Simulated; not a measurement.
# Te2Pd monolayer (1T) under uniaxial strain along a, the zigzag direction, with the width clamped, part 2 of 2

Aim: how do the optical modes of Te2Pd monolayer (1T) shift and split under this strain?

DFT PBEsol, scalar-relativistic, plane waves, PAW; PAW set soft_1.

So far. Step 4 (Tight relaxation): The largest force component left is 0.30 meV/Å, within the tolerances set.

### 5. Modes at rest

Phonons follow from the second derivative of the energy, found here by linear response.

The modes at rest are the reference of the series.

input.yaml reads:

```yaml
crystal:
  lattice:
    - [3.964364127, 0.0, 0.0]
    - [-1.9821820635, 3.4332400439, 0.0]
    - [0.0, 0.0, 30.424]
  atoms:
    - { symbol: Pd, position: [0.0, 0.0, 0.328687878] }
    - { symbol: Te, position: [0.3333333333, 0.6666666667, 0.3735710559] }
    - { symbol: Te, position: [0.6666666667, 0.3333333333, 0.2838047001] }
  periodic: [true, true, false]
kpoints:
  mp_grid: { grid: [12, 12, 1] }
hamiltonian:
  xc: pbesol
  pseudopotentials: { kind: paw, paw: { folder: soft_1 }, xc_functional: pbe }
scf:
  occupations: { method: gaussian, width: 0.02 }
output:
  eigenvalues: true
phonons:
  method: dfpt
```

The run is started by

```
> dft run input.yaml --threads 4 --pin off --max-ram 16384MiB --backend cpu --events-out ev --progress --plain --runs-dir out
```

Numbers of over 12 decimals in the logs are rounded to 6 here.

The log of the run:

```text
Warning: crystal.symmetry: narrowed to the stabiliser of the run's FFT grids — unitary ops 12 → 6. A phonons.method: dfpt run fills in the rows of the dynamical matrix that it does not solve by its symmetry operations, which is exact only for operations that map its FFT grids onto themselves: filled in by any other, the frequencies could depend on the order in which like atoms are typed, or, by more than the grids' own error, on where the crystal sits among the grids' points. Excluded: 6 operations. The run can therefore solve more perturbations, solve them on more k-points, or both, and cost more. [rest of the remark cut]
[...]
Crystal: 3 atoms, lattice volume = 414.089 Å³
Basis set: ecut = 420 eV, 8201 PW (Γ), exchange–correlation on 54×54×432 points (8 copies of the dense FFT grid, shifted against one another)
Bands: 30, of which v1, the nominal top of the filled ones, is band 25 counted from 1 (24 counted from 0)
Symmetry: 12 space group operations
k-points: 43 of 144 (irreducible under 2 space group operations, time reversal used)
[...]
SCF iter   1: F=—  HF=-20714.157301 eV  |F-HF|=—  |Δ(HF+E_count)|=         —  Δρ=6.44e-2  dr2=2.58e1  ethr=3.10e-3  ⟨swp⟩=18.9  Hψ=10367  notcnv=0
[...]
SCF iter  13: F=-20710.537117 eV  HF=-20710.537117 eV  |F-HF|=1.42e-10  |Δ(HF+E_count)|=  1.38e-10  Δρ=1.41e-8  dr2=8.20e-13  ethr=1.00e-12  ⟨swp⟩=23.6  Hψ=10010  notcnv=0
SCF 1 converged in 13 iterations: F = -20710.537117 eV  dr2 = 8.20e-13
[...]
DFPT response loops at Γ: preconditioner auto → none (the input reference at scf.mixing.eps_inf says where Resta's filter doesn't serve); β = 0.50; Broyden in place of MSR1
SCF converged after 13 iterations
Free energy (F): -20710.537117 eV
[...]
Internal energy: -20710.537117 eV  (E = F + TS)
E sigma→0 (E₀):  -20710.537117 eV
Fermi energy:    -4.468489 eV
[...]
--- Band table (eV; the first three rows and the last of 43) ---
  k-point 0: bands = [... 21 lower, -6.6774, -5.3688, -4.5888, -4.5888, -2.8299, -2.8299, -0.6735 (-0.6746°), -0.6290, ... 1 higher]
  k-point 1: bands = [... 21 lower, -6.7496, -5.2643, -4.9396, -4.6970, -3.2976, -2.9030, -0.5250 (-0.5265°), -0.3957, ... 1 higher]
  k-point 2: bands = [... 21 lower, -6.9900, -5.6768, -5.0268, -4.9589, -4.1270, -3.0173, -0.2290 (-0.2308°), -0.1098, ... 1 higher]
  k-point 42: bands = [... 21 lower, -7.8655, -7.2076, -6.8978, -5.8982, -4.3464, -3.5327, 0.5448 (0.5449°), 0.7157, ... 1 higher]
  ° read free of the cell's end (the report's vacuum.weakly_bound_levels)
--- Phonons (Γ-DFPT): 6 representative perturbations + reference, on 43 of 144 k-points (Σ response iterations 24) ---
  ASR residual: 4.246e-5 → 0.000e0 eV/Å²; symmetrization residual: 4.637e-5 eV/Å²
  The last average, over the group as it would stand without the narrowing to the FFT grids, took up to 1.189e-5 eV/Å² of the zone centre's force constants
  ASR residual per site (eV/Å²): 4.25e-5 1.33e-5 2.21e-5
  Γ frequencies (cm⁻¹): 0.00 0.00 0.00 122.13 122.13 141.63 201.35 201.35 205.06
  non-analytic LO–TO correction: not included (Born effective charges unavailable; polar crystals: no LO–TO splitting at Γ)
```

The job ended after 38 s (4 threads of AMD EPYC 9R45, shared host; peak memory 2 GiB; 2.3 min of CPU time).

Numbers from this step:

| Property | Result |
| --- | --- |
| sum-rule residual before enforcement | 4.25e-5 eV/Å² |
| point group | -3m |
| highest optical mode at the zone centre (no LO-TO term) | 205.1 cm⁻¹ |
| lowest optical zone-centre mode | 122.1 cm⁻¹ |

Without the LO-TO term. Patterns of degenerate modes are one choice out of their space. Modes at Γ, with each element's share of the kinetic energy:

```tsv
mode	frequency (cm⁻¹)	symmetry	Pd %	Te %
1	0.0	acoustic	29	71
2	0.0	acoustic	29	71
3	0.0	acoustic	29	71
4	122.1	Eg	0	100
5	122.1	Eg	0	100
6	141.6	A1g	0	100
7	201.3	Eu	71	29
8	201.3	Eu	71	29
9	205.1	A2u	71	29
```

Displacements in mode 4 (122.1 cm⁻¹), the largest set to 1:
```
Pd1  0.00  0.00  0.00
Te2 -0.03  1.00  0.00
Te3  0.03 -1.00  0.00
```

Displacements in mode 7 (201.3 cm⁻¹), the largest set to 1:
```
Pd1  0.00  1.00  0.00
Te2  0.00 -0.42  0.00
Te3  0.00 -0.42  0.00
```

Before it was imposed, the acoustic sum rule was missed by 4.2e-5 eV/Å². Small misses are needed for a sound result but don't prove that mesh and cutoff are converged. The lowest optical mode is real, 122 cm⁻¹.

### 6. A member of the series: uniaxial strain of -1 % along a, the zigzag direction, with the width clamped

The cell takes a uniaxial strain of -1 % along a, the zigzag direction, with the width clamped. The cell is held, and the atoms relax in it.

input.yaml, the sections that differ from step 5:

```yaml
crystal:
  lattice:
    - [3.9247204858, 0.0, 0.0]
    - [-1.9623602429, 3.4332400439, 0.0]
    - [0.0, 0.0, 30.424]
  atoms:
    - { symbol: Pd, position: [0.0, 0.0, 0.328687878] }
    - { symbol: Te, position: [0.3333333333, 0.6666666667, 0.3735710559] }
    - { symbol: Te, position: [0.6666666667, 0.3333333333, 0.2838047001] }
  periodic: [true, true, false]
output:
  forces: true
  stress: true
  eigenvalues: true
relax:
  adjacent_minimum: "off"
  f_tol: 0.001
  max_steps: 60
# kpoints, hamiltonian, scf: as in step 5
# phonons: removed
```

The log of the run:

```text
[...]
--- Relaxed structure (5 steps of the walk, 4 accepted, 0 SCFs on fresh bases) ---
  F+E_penalty+E_count = -20710.53487132 eV   max|allowed force component| = 3.657e-6 eV/Å
  cell:  # Å, volume = 409.9484 Å³
    - [3.9247204858, 0.0, 0.0]
    - [-1.9623602429, 3.4332400439, 0.0]
    - [0.0, 0.0, 30.424]
  atoms:
    - { symbol: Pd, position: [0, 0, 0.328687878] }
    - { symbol: Te, position: [0.332167, 0.664334, 0.373946] }
    - { symbol: Te, position: [0.667833, 0.335666, 0.283430] }
[key lines of the parts left out:]
SCF converged after 4 iterations
Free energy (F): -20710.534871 eV
Fermi energy:    -4.434605 eV
P = ½ c Tr σ = 0.3479 N/m
```

Elapsed: 16 s, on 4 threads; peak memory 0.99 GiB.

Step by step:

```tsv
step	energy less that of the first step (eV)	largest force component (eV/Å)
1	0.0000	0.1102
2	0.0050	0.2375
3	-0.0017	0.0085
4	-0.0017	0.0021
5	-0.0017	0.0000
```

Relaxation step 2 was tried and not accepted.

Forces are held to the 4 operations that the run works with; a distortion that breaks them can't arise in this run.

The atoms that moved most (Å):

```tsv
atom	dx	dy	dz	length
Te3	0.000	0.008	-0.011	0.014
Te2	0.000	-0.008	0.011	0.014
```

Final coordinates:

```
Pd Te
1.0
     3.92472    0.00000    0.00000
    -1.96236    3.43324    0.00000
     0.00000    0.00000   30.42400
Pd Te
1 2
Direct
  0.00000 0.00000 0.32869
  0.33217 0.66433 0.37395
  0.66783 0.33567 0.28343
```

This step gave:

```
gap on the k-mesh : 0.1227 eV
area per atom     : 4.492 Å²
```

The largest force component left is 0.0037 meV/Å.

### 7. Zone-centre modes of the member: uniaxial strain of -1 % along a, the zigzag direction, with the width clamped

The zone-centre modes follow for uniaxial strain of -1 % along a, the zigzag direction, with the width clamped.

input.yaml, the sections that differ from step 6:

```yaml
crystal:
  lattice:
    - [3.9247204858, 0.0, 0.0]
    - [-1.9623602429, 3.4332400439, 0.0]
    - [0.0, 0.0, 30.424]
  atoms:
    - { symbol: Pd, position: [0.0, 0.0, 0.328687878] }
    - { symbol: Te, position: [0.3321669566, 0.6643339132, 0.3739460892] }
    - { symbol: Te, position: [0.6678330434, 0.3356660868, 0.2834296668] }
  periodic: [true, true, false]
output:
  eigenvalues: true
phonons:
  method: dfpt
# kpoints, hamiltonian, scf: as in step 6
# relax: removed
```

The log of the run:

```text
[...]
Crystal: 3 atoms, lattice volume = 409.948 Å³
Basis set: ecut = 420 eV, 8125 PW (Γ), exchange–correlation on 54×54×432 points (8 copies of the dense FFT grid, shifted against one another)
Bands: 30, of which v1, the nominal top of the filled ones, is band 25 counted from 1 (24 counted from 0)
Symmetry: 4 space group operations
k-points: 43 of 144 (irreducible under 2 space group operations, time reversal used)
[...]
SCF iter   1: F=—  HF=-20714.150831 eV  |F-HF|=—  |Δ(HF+E_count)|=         —  Δρ=6.45e-2  dr2=2.57e1  ethr=3.10e-3  ⟨swp⟩=19.0  Hψ=10289  notcnv=0
[...]
SCF iter  13: F=-20710.534871 eV  HF=-20710.534871 eV  |F-HF|=5.09e-11  |Δ(HF+E_count)|=  3.89e-10  Δρ=2.30e-8  dr2=1.42e-12  ethr=1.00e-12  ⟨swp⟩=22.7  Hψ=10481  notcnv=0
SCF 1 converged in 13 iterations: F = -20710.534871 eV  dr2 = 1.42e-12
[...]
SCF converged after 13 iterations
Free energy (F): -20710.534871 eV
[...]
Internal energy: -20710.534871 eV  (E = F + TS)
E sigma→0 (E₀):  -20710.534871 eV
Entropy (-TS):   -0.000000 eV (-0.000 meV/atom)
Fermi energy:    -4.434593 eV
[...]
--- Band table (eV; the first three rows and the last of 43) ---
  k-point 0: bands = [... 21 lower, -6.7076, -5.3977, -4.5814, -4.4947, -2.7848, -2.7733, -0.6679 (-0.6691°), -0.5943, ... 1 higher]
  k-point 1: bands = [... 21 lower, -6.7793, -5.3004, -4.9293, -4.6018, -3.2658, -2.8480, -0.5224 (-0.5239°), -0.3770, ... 1 higher]
  k-point 2: bands = [... 21 lower, -7.0190, -5.6863, -4.9906, -4.9299, -4.1081, -2.9654, -0.2264 (-0.2282°), -0.0984, ... 1 higher]
  k-point 42: bands = [... 21 lower, -7.8207, -7.2413, -6.8901, -5.8895, -4.3720, -3.5114, 0.5317 (0.5317°), 0.7120, ... 1 higher]
  ° read free of the cell's end (the report's vacuum.weakly_bound_levels)
[...]
ASR residual: 7.686e-5 → 0.000e0 eV/Å²; symmetrization residual: 5.343e-5 eV/Å²
[...]
ASR residual per site (eV/Å²): 7.69e-5 6.24e-5 5.50e-5
  Γ frequencies (cm⁻¹): 0.00 0.00 0.00 122.24 122.92 142.07 203.25 204.47 206.86
[...]
```

Run time: 53 s. Hardware: 4 threads; peak memory 2 GiB; 3.3 min of CPU time.

This step gave:

| Item | Value |
| --- | --- |
| sum-rule residual before enforcement | 7.69e-5 eV/Å² |
| point group | 2/m |
| highest optical mode at the zone centre (no LO-TO term) | 206.9 cm⁻¹ |
| lowest optical zone-centre mode | 122.2 cm⁻¹ |

Without the LO-TO term. Patterns of degenerate modes are one choice out of their space. The modes at Γ (shares of kinetic energy by element, %):

```tsv
mode	frequency (cm⁻¹)	symmetry	Pd %	Te %
1	0.0	acoustic	29	71
2	0.0	acoustic	29	71
3	0.0	acoustic	29	71
4	122.2	Ag	0	100
5	122.9	Bg	0	100
6	142.1	Ag	0	100
7	203.2	Bu	71	29
8	204.5	Au	71	29
9	206.9	Bu	71	29
```

The lowest optical mode is real, 122 cm⁻¹, and the highest lies at 206.9 cm⁻¹.

### 8. A member of the series: uniaxial strain of +5 % along a, the zigzag direction, with the width clamped

The cell takes a uniaxial strain of +5 % along a, the zigzag direction, with the width clamped. The cell is held, and the atoms relax in it.

input.yaml, the sections that differ from step 7:

```yaml
crystal:
  lattice:
    - [4.1625823335, 0.0, 0.0]
    - [-2.0812911667, 3.4332400439, 0.0]
    - [0.0, 0.0, 30.424]
  atoms:
    - { symbol: Pd, position: [0.0, 0.0, 0.328687878] }
    - { symbol: Te, position: [0.3374730527, 0.6749461054, 0.3721278039] }
    - { symbol: Te, position: [0.6625269473, 0.3250538946, 0.2852479521] }
  periodic: [true, true, false]
output:
  forces: true
  stress: true
  eigenvalues: true
relax:
  adjacent_minimum: "off"
  f_tol: 0.001
  max_steps: 60
# kpoints, hamiltonian, scf: as in step 7
# phonons: removed
```

The log of the run:

```text
[...]
Crystal: 3 atoms, lattice volume = 434.794 Å³
Basis set: ecut = 420 eV, 8461 PW (Γ), exchange–correlation on 60×54×432 points (8 copies of the dense FFT grid, shifted against one another)
Bands: 30, of which v1, the nominal top of the filled ones, is band 25 counted from 1 (24 counted from 0)
Symmetry: 4 space group operations
[...]
--- Relaxed structure (5 steps of the walk, 4 accepted, 0 SCFs on fresh bases) ---
  F+E_penalty+E_count = -20710.48368943 eV   max|allowed force component| = 3.899e-5 eV/Å
  cell:  # Å, volume = 434.7938 Å³
    - [4.1625823335, -3.031081759269378e-11, 0.0]
    - [-2.081291166725, 3.433240, 0.0]
    - [0.0, 0.0, 30.424]
  atoms:
    - { symbol: Pd, position: [0, 0, 0.328688] }
    - { symbol: Te, position: [0.338393, 0.676786, 0.371774] }
    - { symbol: Te, position: [0.661607, 0.323214, 0.285602] }
[key lines of the parts left out:]
SCF converged after 4 iterations
Free energy (F): -20710.483689 eV
Fermi energy:    -4.500075 eV
P = ½ c Tr σ = -1.5698 N/m
```

It took 16 s on 4 threads; peak memory 1 GiB.

Step by step:

```tsv
step	energy less that of the first step (eV)	largest force component (eV/Å)
1	0.0000	0.0939
2	0.0074	0.2729
3	-0.0013	0.0066
4	-0.0013	0.0025
5	-0.0013	0.0000
```

Relaxation step 2 was tried and not accepted.

The run keeps the 4 symmetry operations that it works with, so distortions that break them were not tested.

The atoms that moved most (Å):

```tsv
atom	dx	dy	dz	length
Te2	0.000	0.006	-0.011	0.012
Te3	0.000	-0.006	0.011	0.012
```

The relaxed structure:

```xyz
3
Lattice="4.1626 0.0000 0.0000 -2.0813 3.4332 0.0000 0.0000 0.0000 30.4240" Properties=species:S:1:pos:R:3
Pd    0.0000    0.0000   10.0000
Te    0.0000    2.3236   11.3109
Te    2.0813    1.1097    8.6891
```

This step gave:

- gap on the k-mesh: 0.2044 eV
- area per atom: 4.764 Å²

The largest force component left is 0.039 meV/Å.

### 9. Modes of this member: uniaxial strain of +5 % along a, the zigzag direction, with the width clamped

The zone-centre modes follow for uniaxial strain of +5 % along a, the zigzag direction, with the width clamped.

input.yaml, the sections that differ from step 8:

```yaml
crystal:
  lattice:
    - [4.1625823335, 0.0, 0.0]
    - [-2.0812911667, 3.4332400439, 0.0]
    - [0.0, 0.0, 30.424]
  atoms:
    - { symbol: Pd, position: [0.0, 0.0, 0.328687878] }
    - { symbol: Te, position: [0.3383930929, 0.6767861859, 0.3717740081] }
    - { symbol: Te, position: [0.6616069071, 0.3232138141, 0.2856017479] }
  periodic: [true, true, false]
output:
  eigenvalues: true
phonons:
  method: dfpt
# kpoints, hamiltonian, scf: as in step 8
# relax: removed
```

The log of the run:

```text
[...]
Crystal: 3 atoms, lattice volume = 434.794 Å³
Basis set: ecut = 420 eV, 8461 PW (Γ), exchange–correlation on 60×60×432 points (8 copies of the dense FFT grid, shifted against one another)
Bands: 30, of which v1, the nominal top of the filled ones, is band 25 counted from 1 (24 counted from 0)
Symmetry: 4 space group operations
[...]
k-point 42: bands = [... 21 lower, -7.9777, -7.0432, -6.9133, -5.9292, -4.2249, -3.6256, 0.6161 (0.6161°), 0.7275, ... 1 higher]
  ° read free of the cell's end (the report's vacuum.weakly_bound_levels)
[...]
ASR residual: 3.019e-5 → 0.000e0 eV/Å²; symmetrization residual: 3.373e-5 eV/Å²
[...]
ASR residual per site (eV/Å²): 3.02e-5 2.43e-5 2.40e-5
  Γ frequencies (cm⁻¹): 0.00 0.00 0.00 114.86 120.99 137.91 181.48 184.23 198.36
[...]
[key lines of the parts left out:]
SCF converged after 14 iterations
Free energy (F): -20710.483689 eV
Fermi energy:    -4.500063 eV
```

The job ended after 58 s (4 threads; peak memory 2.1 GiB; 3.6 min of CPU time).

This step gave:

- sum-rule residual before enforcement: 3.02e-5 eV/Å²
- highest optical mode at the zone centre (no LO-TO term): 198.4 cm⁻¹
- lowest optical zone-centre mode: 114.9 cm⁻¹

Without the LO-TO term. Patterns of degenerate modes are one choice out of their space. Modes at Γ, with each element's share of the kinetic energy:

```tsv
mode	frequency (cm⁻¹)	symmetry	Pd %	Te %
1	0.0	acoustic	29	71
2	0.0	acoustic	29	71
3	0.0	acoustic	29	71
4	114.9	Bg	0	100
5	121.0	Ag	0	100
6	137.9	Ag	0	100
7	181.5	Au	71	29
8	184.2	Bu	71	29
9	198.4	Bu	71	29
```

The lowest optical mode is real, 115 cm⁻¹, and the highest lies at 198.4 cm⁻¹.

For the highest optical mode at the zone centre (no LO-TO term), step 5 gave 205 cm⁻¹; this run, with strain 5 %, gives 198 cm⁻¹ (-3 %).

### 10. The series together

The members are set side by side, also those not shown above.

Energies are extrapolated to zero smearing, and E0 is that at rest; members with a gap under 0.05 eV are left out; the cell is clamped and the atoms are relaxed. State of the crystal along the series:

```tsv
strain (%)	E - E0 (meV/atom)	gap on mesh (eV)
-1	0.7485	0.1227
0	0	0.2424
1	0.7431	0.2655
2	2.944	0.2752
3	6.556	0.2555
4	11.53	0.2318
5	17.81	0.2044
```

Optical modes are counted from below at rest and tracked from member to member by their patterns, and modes that stay within 0.3 cm⁻¹ of each other stand once; labels, where given, are those at rest, then, where named, those of the strained cell; members with a gap under 0.05 eV are left out; the cell is clamped and the atoms are relaxed. Optical modes along the series:

```tsv
strain (%)	optical mode 1 Eg to Bg single part (cm⁻¹)	optical mode 2 Eg to Ag single part (cm⁻¹)	optical mode 3 A1g to Ag (cm⁻¹)	optical mode 4 Eu to Au single part (cm⁻¹)	optical mode 5 Eu to Bu single part (cm⁻¹)	optical mode 6 A2u to Bu (cm⁻¹)
-1	122.9	122.2	142.1	204.5	203.2	206.9
0	122.1	122.1	141.6	201.3	201.3	205.1
1	121.1	122	141.1	197.9	198.9	203.5
2	119.9	121.8	140.5	194.2	195.9	202.1
3	118.4	121.6	139.7	190.2	192.5	200.9
4	116.7	121.3	138.9	185.9	188.6	199.6
5	114.9	121	137.9	181.5	184.2	198.4
```

Value and slope at zero strain of a cubic (a lower polynomial where under five rows exist) through the rows within 2 % of rest. Slopes at rest:

```tsv
mode	frequency (cm⁻¹)	shift per percent of strain (cm⁻¹)
optical mode 1 Eg to Bg single part	122.1	-0.9
optical mode 2 Eg to Ag single part	122.1	-0.12
optical mode 3 A1g to Ag	141.6	-0.49
optical mode 4 Eu to Au single part	201.3	-3.28
optical mode 5 Eu to Bu single part	201.3	-2.18
optical mode 6 A2u to Bu	205.1	-1.68
```

### 11. Outcome

| Property | Result |
| --- | --- |
| members | 7 |
| highest optical mode at the zone centre (no LO-TO term), at rest | 205.1 cm⁻¹ |
| optical mode 3 A1g to Ag, shift per percent | -0.49 cm⁻¹ |
| optical mode 4 Eu to Au single part, shift per percent | -3.28 cm⁻¹ |
| optical mode 5 Eu to Bu single part, shift per percent | -2.18 cm⁻¹ |
| optical mode 6 A2u to Bu, shift per percent | -1.68 cm⁻¹ |

The strain lowers the symmetry: the level at 201.3 cm⁻¹ splits, into 181.5 and 184.2 cm⁻¹ at +5 %. Within 2 % of rest optical mode 5 Eu to Bu single part bends away from a straight line, so a single slope holds only near rest. The fastest shift in the table of slopes is -3.3 cm⁻¹ for each percent (optical mode 4 Eu to Au single part). The width is clamped, so the contraction across the strain that a free sheet shows is left out. The gap on the mesh falls to 0.12 eV within the series. At strain (%) -3 and -2 the gap on the mesh is under 0.05 eV, where mesh and smearing no longer suit, so these members are left out. These are harmonic frequencies at zero temperature: anharmonic shifts, linewidths and thermal expansion are left out. Spin-orbit coupling is left out, which can matter for the heavy elements here. The starting cell was built on a prototype and not taken from a measurement. The PAW files were made for PBE; the program adapts parts of them to the functional of the run, but their partial waves stay those of PBE, an approximation that was not tested in this session. Only the zone centre was solved, so an instability at another wavevector cannot show here. In a sheet the LO-TO splitting vanishes at the zone centre, so no such term is missing here.

[Logs are printed without paths, hosts, clocks, repeated set-up lines and the standing remarks that a program may print on its own settings, such as how far it seeks lower states.]

[Hosts, paths, dates, database ids (printed as entryN), source tags and the programs' standing remarks are cut or masked in the printed files.]
